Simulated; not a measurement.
# 2H-WSSe bilayer (2H stacking) in a perpendicular field, part 3 of 3

What dipole does a perpendicular field induce in the 2H-WSSe bilayer (2H stacking), and does the gap follow? A positive field points along +c.

Plane-wave DFT, PBE-D3(BJ), built-in PAW (the session's first sound run).

So far, gap along the path (eV): step 3 (atoms held, field 0) 1.01; step 5 (field -0.1 V/Å) 1.07; step 6 (field 0.2 V/Å) 0.872; step 7 (field -0.2 V/Å) 1.13; step 8 (field 0.35 V/Å) 0.760.

## Step 10: A changed input

This step: plane-wave DFT, PBE-D3(BJ), built-in PAW.

A run with a changed input: it repeats the earlier run at 0.1 V/Å with efield.dipole_correction from true to false.

Input file input.yaml:

```yaml
crystal:
  lattice:
    - [3.2182244049, 0.0, 0.0]
    - [-1.6091122025, 2.7870640897, 0.0]
    - [0.0, 0.0, 27.5010844484]
  atoms:
    - { symbol: Se, position: [0.3333333333, 0.6666666667, 0.3272598219] }
    - { symbol: W, position: [0.0, 0.0, 0.389757415] }
    - { symbol: S, position: [0.3333333333, 0.6666666667, 0.4458160578] }
    - { symbol: Se, position: [0.0, 0.0, 0.5541502459] }
    - { symbol: W, position: [0.3333333333, 0.6666666667, 0.6166175693] }
    - { symbol: S, position: [0.0, 0.0, 0.6727401781] }
kpoints:
  mp_grid: { grid: [18, 18, 1] }
  band_path:
    path: [[0, 0, 0], [0.5, 0, 0], [0.33333333, 0.33333333, 0], [0, 0, 0]]
    npoints: 16
hamiltonian:
  xc: pbe
  dispersion: d3bj
scf:
  occupations: { method: fermi_dirac, width: 0.02585 }
  convergence: { dr2_threshold: 1.0e-10 }
efield:
  axis: 3
  dipole_correction: false
  ramp_position: 0.97
  ramp_width: 0.06
  amplitude: 0.1
output:
  write_potential: true
  write_density: true
  volumetric_format: npy
```

Launch:

```console
> dft run input.yaml --threads 4 --pin off --max-ram 6144MiB --backend cpu --events-out ev --progress --plain --runs-dir out
```

Numbers of over 12 decimals in the logs are rounded to 6 here.

Log:

```text
[...]
Crystal: 6 atoms, lattice volume = 246.668 Å³
Basis set: ecut = 420 eV, 4915 PW (Γ)
Bands: 44, of which v1, the nominal top of the filled ones, is band 36 counted from 1 (35 counted from 0)
Symmetry: 6 space group operations
[...]
k-points: 37 of 324 (time reversal used)
[...]
SCF iter   1: F=—  HF=-33518.283129 eV  |F-HF|=—  |Δ(HF+E_count)|=         —  Δρ=4.32e-3  dr2=2.10e-1  ethr=1.77e-3  p=-0.079 e·Å  V_vac-E_F(+/−)=5.84/3.19 eV  ⟨swp⟩=10.0  Hψ=7517  notcnv=0  defer=7
[...]
SCF iter  13: F=-33518.270386 eV  HF=-33518.270386 eV  |F-HF|=5.82e-11  |Δ(HF+E_count)|=  3.64e-11  Δρ=5.07e-8  dr2=1.43e-11  ethr=1.00e-12  p=-0.025 e·Å  V_vac-E_F(+/−)=5.77/3.20 eV  ⟨swp⟩=10.1  Hψ=4215  notcnv=0
SCF 1 converged in 13 iterations: F = -33518.270386 eV  dr2 = 1.43e-11
[...]
SCF converged after 13 iterations
Free energy (F): -33518.270386 eV
[...]
Internal energy: -33518.270386 eV  (E = F + TS)
E sigma→0 (E₀):  -33518.270386 eV
Fermi energy:    3.487669 eV
Dipole field:    D = -0.018434 V/Å  (p = -0.025129 e·Å, saw-weighted)
Work function:   not extracted (applied field tilts the vacuum); planar V_es + V_field profile in the machine report
[...]
--- Band table (eV; the first three rows and the last of 37) ---
  k-point 0: bands = [... 32 lower, 1.7361, 1.7361, 2.3145, 3.0291, 5.1915, 5.1915, 5.4489, 5.4489, ... 4 higher]
  k-point 1: bands = [... 32 lower, 1.6625, 1.6883, 2.3260, 2.9735, 5.1410, 5.2390, 5.2513, 5.4332, ... 4 higher]
  k-point 2: bands = [... 32 lower, 1.4818, 1.5928, 2.2652, 2.8102, 4.8164, 5.0955, 5.1688, 5.5845, ... 4 higher]
  k-point 36: bands = [... 32 lower, 0.0064, 0.5806, 2.2191, 2.9356, 4.0561, 4.7758, 5.1403, 6.0129, ... 4 higher]
```

The job ended after 17 s (4 threads of Arm Neoverse V2, shared host; peak memory 0.81 GiB).

```tsv
quantity	this run	earlier run	difference
dipole along the normal (e·Å)	-0.02513	-0.01529	-0.0098
gap along the path (eV)	0.9556	0.9430	0.013
smallest direct gap along the path (eV)	1.121	1.105	0.015
```

With the dipole correction off, the periodic images add a field of their own to the typed one.

What moves beyond 0.01 in its unit (for the dipole 0.5 % and 5e-5 e·Å): dipole along the normal (-0.00984 e·Å), smallest direct gap along the path (+0.0152 eV) and gap along the path (+0.0126 eV).

These numbers are not those of the isolated slab.

## Step 11: A changed input

This step: plane-wave DFT, PBE-D3(BJ), built-in PAW, but for the change named below.

Another changed input: it repeats the earlier run at 0.1 V/Å with hamiltonian.pseudopotentials to kind: nc, accuracy: standard.

input.yaml: that of step 10 with these lines changed.

```diff
@@ -20,2 +20,3 @@
   dispersion: d3bj
+  pseudopotentials: { kind: nc, accuracy: standard }
 scf:
@@ -25,3 +26,3 @@
   axis: 3
-  dipole_correction: false
+  dipole_correction: true
   ramp_position: 0.97
```

Log:

```text
[...]
Crystal: 6 atoms, lattice volume = 246.668 Å³
Basis set: ecut = 1170.089609 eV, 22263 PW (Γ)
Bands: 44, of which v1, the nominal top of the filled ones, is band 36 counted from 1 (35 counted from 0)
Symmetry: 6 space group operations
[...]
k-points: 37 of 324 (time reversal used)
[...]
SCF iter   1: F=—  HF=-11331.997816 eV  |F-HF|=—  |Δ(HF+E_count)|=         —  Δρ=2.76e-2  dr2=2.76e0  ethr=3.10e-3  p=0.059 e·Å  D=4.30e-2 V/Å  ΔV_dip=-1.18 eV  dr2_dipole=2.90e-1  V_vac-E_F(+/−)=6.24/4.90 eV  ⟨swp⟩=13.7  Hψ=9342  notcnv=0
[...]
SCF iter  15: F=-11331.282210 eV  HF=-11331.282210 eV  |F-HF|=3.64e-11  |Δ(HF+E_count)|=  2.62e-10  Δρ=6.27e-8  dr2=1.18e-11  ethr=1.00e-12  p=-0.012 e·Å  D=-9.10e-3 V/Å  ΔV_dip=0.25 eV  dr2_dipole=1.28e-13  V_vac-E_F(+/−)=5.88/3.10 eV  ⟨swp⟩=14.8  Hψ=6105  notcnv=0
SCF 1 converged in 15 iterations: F = -11331.282210 eV  dr2 = 1.18e-11
[...]
WARN: The input density's exchange-correlation potential varies sharply where the density is thin. Do not read a vacuum level from v_tot or v_xc, or from such a field of the output density. On a cell that repeats whose density bears no net charge and no dipole along the vacuum's axis use v_es (v_loc + v_h of the components); under efield.dipole_correction with no amplitude use v_es + v_field, which holds any external [...]
SCF converged after 15 iterations
Free energy (F): -11331.282210 eV
[...]
Internal energy: -11331.282210 eV  (E = F + TS)
E sigma→0 (E₀):  -11331.282210 eV
Fermi energy:    3.588284 eV
Dipole field:    D = -0.009096 V/Å  (p = -0.012399 e·Å, saw-weighted, corrected)
Work function:   not extracted (applied field tilts the vacuum); planar V_es + V_field profile in the machine report
[...]
--- Band table (eV; the first three rows and the last of 37) ---
  k-point 0: bands = [... 32 lower, 1.8315, 1.8315, 2.4170, 3.1285, 5.2929, 5.2929, 5.5492, 5.5492, ... 4 higher]
  k-point 1: bands = [... 32 lower, 1.7580, 1.7845, 2.4279, 3.0726, 5.2429, 5.3398, 5.3517, 5.5343, ... 4 higher]
  k-point 2: bands = [... 32 lower, 1.5775, 1.6903, 2.3669, 2.9080, 4.9172, 5.1977, 5.2693, 5.6862, ... 4 higher]
  k-point 36: bands = [... 32 lower, 0.1077, 0.6805, 2.3250, 3.0318, 4.1606, 4.8705, 5.2426, 6.1127, ... 4 higher]
```

Run time: 83 s. Hardware: 4 threads; peak memory 2.3 GiB.

This step gave:

```yaml
gap_on_the_k_mesh: 0.9581 eV
dipole_along_the_normal: -0.01240 e·Å
gap_along_the_path: 0.9581 eV
smallest_direct_gap_along_the_path: 1.129 eV
gap_the_smaller_of_path_and_mesh: 0.9581 eV
```

The electronic bands at the labelled points (eV, zero at the Fermi level of the run, which the smearing sets inside the gap):

```tsv
point	band 33	band 34	band 35	band 36	band 37	band 38	band 39	band 40
Γ	-1.76	-1.76	-1.17	-0.46	1.70	1.70	1.96	1.96
halfway	-2.32	-2.10	-2.02	-1.39	0.78	1.28	1.52	2.00
M	-2.22	-2.20	-1.50	-1.48	1.50	1.76	2.21	2.49
halfway	-3.22	-2.73	-1.62	-0.91	1.18	1.86	2.07	2.24
K	-3.48	-2.91	-1.26	-0.56	0.57	1.28	1.65	2.52
halfway	-2.58	-1.98	-1.96	-1.25	0.50	1.23	1.37	1.86
Γ	-1.76	-1.76	-1.17	-0.46	1.70	1.70	1.96	1.96
```

```tsv
quantity	this run	earlier run	difference
dipole along the normal (e·Å)	-0.01240	-0.01529	0.0029
gap along the path (eV)	0.9581	0.9430	0.015
smallest direct gap along the path (eV)	1.129	1.105	0.023
```

What moves beyond 0.01 in its unit (for the dipole 0.5 % and 5e-5 e·Å): dipole along the normal (+0.00289 e·Å), smallest direct gap along the path (+0.0235 eV) and gap along the path (+0.0151 eV).

## Step 12: Summary of results

```yaml
gap_without_field: 1.01 eV
ionisation_energy_upper_face: 5.67 eV
electron_affinity_upper_face: 4.66 eV
step_between_the_vacuum_levels: 1.39 eV
equivalent_conductor_thickness_atoms_held: 10.8 Å
```

What this shows: The induced dipole equals that of a perfect conductor 10.76 Å thick, while the outer atoms lie 9.50 Å apart; an out-of-plane ε follows only once a thickness t is chosen, by 1 − 1/ε = 10.76 Å / t. The two faces differ: the vacuum level above lies 1.39 eV higher than the one below. The gap goes from 1.01 eV to 0.76 eV at 0.35 V/Å. With the field reversed the gap is 1.13 eV at -0.2 V/Å. Semilocal functionals give gaps that are too small, and excitons are not included. Spin-orbit coupling is left out, which matters for the bands of elements this heavy.

[Logs are printed without paths, hosts, clocks, repeated set-up lines and the standing remarks that a program may print on its own settings, such as how far it seeks lower states.]

[Hosts, paths, dates, database ids (printed as entryN), source tags and the programs' standing remarks are cut or masked in the printed files.]

[Maps of the electrostatic potential energy from the program leave out the sawtooth potential of an applied field or a dipole correction, so their vacuum need not be flat; planar profiles and work functions include it.]
